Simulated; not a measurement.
# How fast states decay through B2I3Br3, part 2 of 3

Wanted: the relaxed cell of B2I3Br3, its band edges and its decay constants. It is built by putting I for part of the Br in the BBr3 structure of space group P6_3/m, with the volume rescaled by atomic radii. The parent structure comes from the Materials Project.

PBE DFT, plane waves, PAW files (the session's first sound run).

So far. Step 2 (Cell and atoms at rest): The largest force component on a free atom ends at 0.0093 eV/Å.

The structure was built from a prototype and need not be the compound's stable phase.

## 3. Band edges

The energy window and the wavevectors of the next steps follow from the band edges, so these are searched first, off the mesh as well.

The input, input.yaml:

```yaml
crystal:
  lattice:
    - [7.3413176938, 0.0750178224, 0.0]
    - [-3.605691507, 6.3802346898, 0.0]
    - [0.0, 0.0, 8.3496991371]
  atoms:
    - { symbol: B, position: [0.3357958299, 0.6719297303, 0.25] }
    - { symbol: B, position: [0.6620278611, 0.3412857721, 0.75] }
    - { symbol: I, position: [0.0699798728, 0.3702541621, 0.25] }
    - { symbol: I, position: [0.6964422141, 0.0691094977, 0.75] }
    - { symbol: Br, position: [0.3913847978, 0.3171496277, 0.75] }
    - { symbol: I, position: [0.6405339916, 0.7055834162, 0.25] }
    - { symbol: Br, position: [0.3012264124, 0.9139633966, 0.25] }
    - { symbol: Br, position: [0.9026090204, 0.6107243972, 0.75] }
kpoints:
  mp_grid: { grid: [4, 4, 4] }
  band_path: { path: [VBM, CBM], npoints: 30 }
scf:
  occupations: { method: fixed }
hamiltonian:
  xc: pbe
output:
  eigenvalues: true
  write_potential: true
  write_density: true
  volumetric_format: npy
  elf: true
```

The run is started by

```sh
dft run input.yaml --threads 2 --pin off --max-ram 4096MiB --backend cpu --events-out ev --progress --plain --runs-dir out
```

Numbers of over 12 decimals in the logs are rounded to 6 here.

Output:

```text
[...]
Crystal: 8 atoms, lattice volume = 393.353 Å³
Basis set: ecut = 420 eV, 7693 PW (Γ)
Bands: 47, of which v1, the nominal top of the filled ones, is band 39 counted from 1 (38 counted from 0)
Symmetry: 2 space group operations
[...]
k-points: 30 of 64 (time reversal used)
[...]
SCF iter   1: F=—  HF=-31202.443913 eV  |F-HF|=—  |Δ(HF+E_count)|=         —  Δρ=1.34e-3  dr2=1.73e-2  ethr=1.77e-3  ⟨swp⟩=6.0  Hψ=5409  notcnv=0  defer=180
[...]
SCF iter   8: F=-31202.442170 eV  HF=-31202.442170 eV  |F-HF|=6.12e-9  |Δ(HF+E_count)|=   2.99e-8  Δρ=1.05e-6  dr2=1.05e-8  ethr=1.28e-10  ⟨swp⟩=18.1  Hψ=7481  notcnv=0
SCF 1 converged in 8 iterations: F = -31202.442170 eV  dr2 = 1.05e-8
[...]
NSCF: frozen V_eff on 80 k-points
[...]
SCF converged after 8 iterations
Free energy (F): -31202.442170 eV
[...]
Internal energy: -31202.442170 eV  (E = F + TS)
E sigma→0 (E₀):  -31202.442170 eV
Fermi energy:    -0.280375 eV
[...]
--- Band table (eV; the first three rows and the last of 30) ---
  k-point 0: bands = [... 35 lower, -0.8396, -0.8037, -0.7025, -0.6119, 2.7214, 2.9359, 3.9573, 4.4221, ... 4 higher]
  k-point 1: bands = [... 35 lower, -0.8433, -0.7731, -0.6804, -0.6103, 2.7175, 2.8932, 4.1043, 4.4208, ... 4 higher]
  k-point 2: bands = [... 35 lower, -0.8442, -0.7492, -0.6597, -0.6082, 2.7114, 2.8640, 4.2354, 4.4172, ... 4 higher]
  k-point 29: bands = [... 35 lower, -1.0583, -0.8749, -0.4877, -0.3331, 2.8879, 3.0313, 4.2586, 4.6171, ... 4 higher]
```

It took 3.7 min on 2 threads of Arm Neoverse V2, shared host; peak memory 1.2 GiB; 7.4 min of CPU time.

Reading the cycles: dr2 is the Hartree energy of the density residual (eV), the measure of convergence; HF is the Harris–Foulkes estimate of the energy, which meets the free energy F at convergence.

This step gave:

```
free energy         : -31202.4422 eV
Fermi energy        : -0.2804 eV
gap on the k-mesh   : 2.992 eV
gap on path         : 2.992 eV, by band count; negative where bands overlap
direct gap on path  : 3.197 eV
edge places on path : 0, 0.4887 1/A along the path
```

The electronic bands at the labelled points (eV, zero at the Fermi level (highest filled level under fixed occupations); v1 is the highest filled band, c1 the lowest empty one):

```
  point     v4     v3     v2     v1    c1    c2    c3    c4
    VBM  -0.70  -0.66  -0.32   0.00  3.20  3.27  4.57  4.76
halfway  -0.62  -0.62  -0.37  -0.13  3.09  3.21  4.60  4.77
    CBM  -0.56  -0.47  -0.38  -0.33  2.99  3.14  4.52  4.70
```

Valence density in the ab plane at fractional z = 0.250, with atoms of B and I and Br within 0.2 Å of it. It is the smooth field of the valence electrons, not physical close to the nuclei.

Ten steps, logarithmic in the rise over the least value, from '0' (0 e/Å³) to '9' (16 e/Å³), each cell a mean:
```
00023434431000010000
00134324321011221100
00234344321123332100
00234443322346642100
00123343333589852100
00112333334799742000
00112333334787421000
01123333233554210000
12333322122332100000
34543311111110000001
58864210000000000013
89963100000000000124
89842100000000000135
66421000000000000134
33210000000000000123
21100000000000000112
00000001110000000000
00000123321000000000
00002344431000000000
```
Columns run along a (7.3 Å), rows up along b (7.3 Å). Atoms in or near the plane, at fractional coordinates: B at (0.34, 0.67), I at (0.07, 0.37), I at (0.64, 0.71), Br at (0.30, 0.91).

Electrostatic potential energy in the ab plane at fractional z = 0.250, with atoms of B and I and Br within 0.2 Å of it. With pseudopotentials it is smooth inside the atoms' cores, unlike the true potential.

Values in eV, 10 rows by 16 columns, each cell a mean:
```
  6   5   1 -27 -56 -58 -44  -4   4   5   4   3   3   4   5   5
  6   4  -4 -40 -50 -38 -12   0   1  -5 -11 -14 -13  -2   4   5
  6   5   2  -4 -15 -34 -35 -10 -12 -10   3  -3 -17  -2   4   5
  5   4   2  -5 -36 -49 -26  -9 -18  -6  -6 -13  -4   4   5   6
  1  -6 -11 -10  -8  -4   1  -1  -7  -8  -3   2   5   6   6   5
-12  -4  -9 -17  -2   4   5   5   5   5   6   6   6   6   4  -5
  1   1 -12  -6   4   6   6   6   6   6   6   6   6   4  -4 -16
-14 -10  -1   5   6   6   6   6   6   6   6   6   5   3  -4 -14
  3   4   5   5   5   4   3   4   5   6   6   6   5   4   3   2
  6   6   5   2 -10 -26 -22  -3   4   6   6   6   6   5   5   5
```
Columns run along a (7.3 Å; values clipped at the 3rd and 97th percentile), rows up along b (7.3 Å). Atoms in or near the plane, at fractional coordinates: B at (0.34, 0.67), I at (0.07, 0.37), I at (0.64, 0.71), Br at (0.30, 0.91).

ELF in the ab plane at fractional z = 0.250, with atoms of B and I and Br within 0.2 Å of it. It is the smooth field of the valence electrons, not physical close to the nuclei.

Ten even steps from '_' (0.00) to '@' (0.92), each cell a mean:
```
____++%%@@++__--@@%%++____==##%%##++::__
__--%%@@%%..__--%%**::..==%%@@@@@@##--__
__**@@@@##::--####--::==**####%%%%##--__
..##@@@@%%##@@%%**++++**++++++####**::__
..++######%%%%++++####++--::--**##++..__
__..::--++**::__**%%**--::--==****--____
____..--++==..::%%##++----==**##++..____
::::==**%%%%++++##********##%%##--______
******##%%%%**====**##%%%%%%%%==____::++
##**++++****==..::++%%@@@@%%==____::##%%
**--::==++**--__..==######--____::##@@%%
----::==****::____..----::____..++%%%%##
--::==##%%##::________________--##%%%%**
++++##%%%%++..________________--##%%##**
##%%%%%%**..________..________::++######
%%%%%%==..____::==++++--______..--++**##
++++::____..==**%%%%%%++..________..--==
..______--**%%@@@@@@%%++________________
____..==##%%##%%@@@@%%--____..::..______
```
Columns run along a (7.3 Å), rows up along b (7.3 Å). Atoms in or near the plane, at fractional coordinates: B at (0.34, 0.67), I at (0.07, 0.37), I at (0.64, 0.71), Br at (0.30, 0.91).

The searched edges give 2.99 eV, as on the mesh.

## 4. Complex bands

This step: PBE DFT, plane waves, PAW files; complex bands by layer matching along the plane's normal.

The same crystal is laid in a cell whose first two vectors span the (010) plane (indices of the standard conventional cell, whose axes can be ordered otherwise than in the bulk input). At fixed energy and wavevector in the plane the solver finds all kz, real and complex. A few wavevectors are listed, (0, 0) and (-0.5, -0.5) in units of the plane's reciprocal vectors; the slowest state needn't be among them.

The input, input.yaml:

```yaml
crystal:
  lattice:
    - [7.458229549, 0.0, 0.0]
    - [3.741997672, 6.316488469, 0.0]
    - [0.0, 0.0, 8.349699137]
  atoms:
    - { symbol: B, position: [0.6719297303, 0.6638660996, 0.75] }
    - { symbol: B, position: [0.3412857721, 0.320742089, 0.25] }
    - { symbol: I, position: [0.3702541621, 0.6997257107, 0.75] }
    - { symbol: I, position: [0.0691094977, 0.6273327164, 0.25] }
    - { symbol: Br, position: [0.3171496277, 0.0742351701, 0.25] }
    - { symbol: I, position: [0.7055834162, 0.9349505754, 0.75] }
    - { symbol: Br, position: [0.9139633966, 0.3872630158, 0.75] }
    - { symbol: Br, position: [0.6107243972, 0.2918846232, 0.25] }
kpoints:
  mp_grid: { grid: [4, 4, 4] }
scf:
  occupations: { method: fixed }
hamiltonian:
  xc: pbe
output:
  eigenvalues: true
  transmission:
    leads: [[0, 0]]
    kpoints: [[0.0, 0.0], [-0.5, -0.5]]
    e_range: [-1.0, 3.99]
    de: 0.08
```

Output:

```text
[...]
Crystal: 8 atoms, lattice volume = 393.353 Å³
Basis set: ecut = 420 eV, 7693 PW (Γ)
Bands: 47, of which v1, the nominal top of the filled ones, is band 39 counted from 1 (38 counted from 0)
Symmetry: 2 space group operations
[...]
k-points: 30 of 64 (time reversal used)
[...]
SCF iter   1: F=—  HF=-31202.443840 eV  |F-HF|=—  |Δ(HF+E_count)|=         —  Δρ=1.34e-3  dr2=1.73e-2  ethr=1.77e-3  ⟨swp⟩=6.0  Hψ=5373  notcnv=0  defer=180
[...]
SCF iter   8: F=-31202.442194 eV  HF=-31202.442194 eV  |F-HF|=6.24e-9  |Δ(HF+E_count)|=   3.01e-8  Δρ=1.06e-6  dr2=1.06e-8  ethr=1.28e-10  ⟨swp⟩=18.3  Hψ=7424  notcnv=0
SCF 1 converged in 8 iterations: F = -31202.442194 eV  dr2 = 1.06e-8
[...]
transmission: 13 of 26 steps passed
transmission: 26 of 26 steps passed
SCF converged after 8 iterations
Free energy (F): -31202.442194 eV
[...]
Internal energy: -31202.442194 eV  (E = F + TS)
E sigma→0 (E₀):  -31202.442194 eV
Fermi energy:    -0.280371 eV
[...]
--- Band table (eV; the first three rows and the last of 30) ---
  k-point 0: bands = [... 35 lower, -0.8396, -0.8037, -0.7025, -0.6119, 2.7214, 2.9359, 3.9573, 4.4221, ... 4 higher]
  k-point 1: bands = [... 35 lower, -0.8433, -0.7731, -0.6804, -0.6103, 2.7175, 2.8932, 4.1043, 4.4207, ... 4 higher]
  k-point 2: bands = [... 35 lower, -0.8442, -0.7492, -0.6597, -0.6082, 2.7114, 2.8640, 4.2354, 4.4171, ... 4 higher]
  k-point 29: bands = [... 35 lower, -0.9763, -0.9416, -0.5984, -0.2804, 2.9164, 2.9892, 4.2869, 4.4782, ... 4 higher]
--- Transmission ---
  basis      : 419 plane waves across, 13 finite elements along
  points     : 2, as listed
  energies   : 63 from -1.000000 to 3.960000 eV about the Fermi level, 0.080000 eV apart; the leads are filled to 1.495879 eV, and channels, transmission and decay are at 1.480000 eV
  crystal 0  : B2I3Br3, at the sites [0, 0], period 8.3497 Å: whole cells are its period
    offset         : up to 0.0000 Å between an atom of the period and one for which it stands
    channels       : 0.000000e0 a spin
    conductance    : none, the energies end too early or step too widely for 300 K: set another output.transmission.e_range or a lower de, or, where they end at an eighth of basis.ecutwfc, a higher one
    slowest decay  : 0.5493 /Å at (-0.5000, -0.5000)
```

Wall time 4.7 min (2 threads); peak memory 2 GiB; 8.2 min of CPU time.

This step gave:

```
level to which the leads are filled                       : 1.496 eV from the Fermi level
decay constant at the filling level, zone centre          : 0.6085 Å⁻¹
decay constant at the filling level, slowest listed point : 0.5493 Å⁻¹
```

K parallel (0, 0); values up to 1.5 1/Å, a degenerate pair printed once or twice; energies at which all values exceed this have no row. The Im kz of the slowest decaying states by energy, zero at the highest filled level on the SCF mesh:

```
energy (eV)  decay 1 (Å⁻¹)  decay 2 (Å⁻¹)  decay 3 (Å⁻¹)  decay 4 (Å⁻¹)
      -1.00          0.134          0.428          0.501          0.679
      -0.84          0.301          0.388          0.496          0.532
      -0.60          0.191          0.349          0.533          0.582
      -0.44          0.138          0.187          0.468          0.530
      -0.20          0.373          0.403          0.568          0.581
      -0.04          0.453          0.472          0.600          0.619
       0.20          0.524          0.529          0.621          0.655
       0.36          0.555          0.627          0.671          0.708
       0.60          0.586          0.631          0.689          0.719
       0.76          0.602          0.631          0.698          0.723
       1.00          0.620          0.627          0.709          0.724
       1.16          0.622          0.630          0.714          0.722
       1.40          0.613          0.641          0.715          0.715
       1.56          0.604          0.647          0.708          0.716
       1.80          0.588          0.653          0.694          0.718
       1.96          0.574          0.656          0.682          0.719
       2.20          0.549          0.658          0.659          0.721
       2.36          0.529          0.637          0.660          0.725
       2.60          0.489          0.593          0.658          0.727
       2.76          0.452          0.547          0.656          0.727
       3.00          0.286          0.465          0.651          0.726
       3.16          0.482          0.646          0.724           1.02
       3.40          0.213          0.569          0.635          0.721
       3.56          0.231          0.602          0.623          0.719
       3.80          0.218          0.613          0.630          0.714
       3.96          0.190          0.610          0.638          0.710
```

K parallel (-0.5, -0.5); values up to 1.5 1/Å, a degenerate pair printed once or twice; energies at which all values exceed this have no row. Im kz of the slowest decaying states against energy, zero at the highest filled level on the SCF mesh:

```
energy (eV)  decay 1 (Å⁻¹)  decay 2 (Å⁻¹)  decay 3 (Å⁻¹)  decay 4 (Å⁻¹)
      -1.00          0.254          0.572          0.826          0.894
      -0.76          0.265          0.344          0.623          0.851
      -0.52          0.443          0.538          0.737          0.800
      -0.28          0.278          0.354          0.538          0.724
      -0.04          0.289          0.541          0.612          0.701
       0.28          0.470          0.582          0.721          0.739
       0.52          0.493          0.599          0.756          0.786
       0.76          0.514          0.610          0.768          0.814
       1.00          0.530          0.617          0.777          0.827
       1.24          0.542          0.619          0.783          0.834
       1.48          0.549          0.617          0.787          0.837
       1.72          0.554          0.612          0.789          0.851
       1.96          0.555          0.604          0.788          0.828
       2.20          0.554          0.591          0.782          0.800
       2.44          0.550          0.571          0.768          0.774
       2.68          0.543          0.544          0.745          0.750
       3.00          0.467          0.533          0.692          0.720
       3.24          0.249          0.335          0.545          0.600
       3.48          0.404          0.485          0.584          0.599
       3.72          0.463          0.472          0.583          0.589
       3.96          0.432          0.481          0.555          0.583
```

At the listed wavevectors the last open channel is at -0.52 eV and the next at +3.00 eV on the grid, wider than the gap, since narrow bands can fall between grid energies. At +1.48 eV, the grid energy nearest the filling level (the middle of the gap on the SCF mesh), the slowest state at the listed wavevectors decays with κ = 0.549 Å⁻¹, its amplitude falling by e over 1.8 Å. Through 1 nm of this crystal that state's transmission falls by exp(−2 × 0.549 Å⁻¹ × 10 Å) = 1.7e-5.

[end of part 2 of 3]

[Logs are printed without paths, hosts, clocks, repeated set-up lines and the standing remarks that a program may print on its own settings, such as how far it seeks lower states.]

[Hosts, paths, dates, database ids (printed as entryN), source tags and the programs' standing remarks are cut or masked in the printed files.]
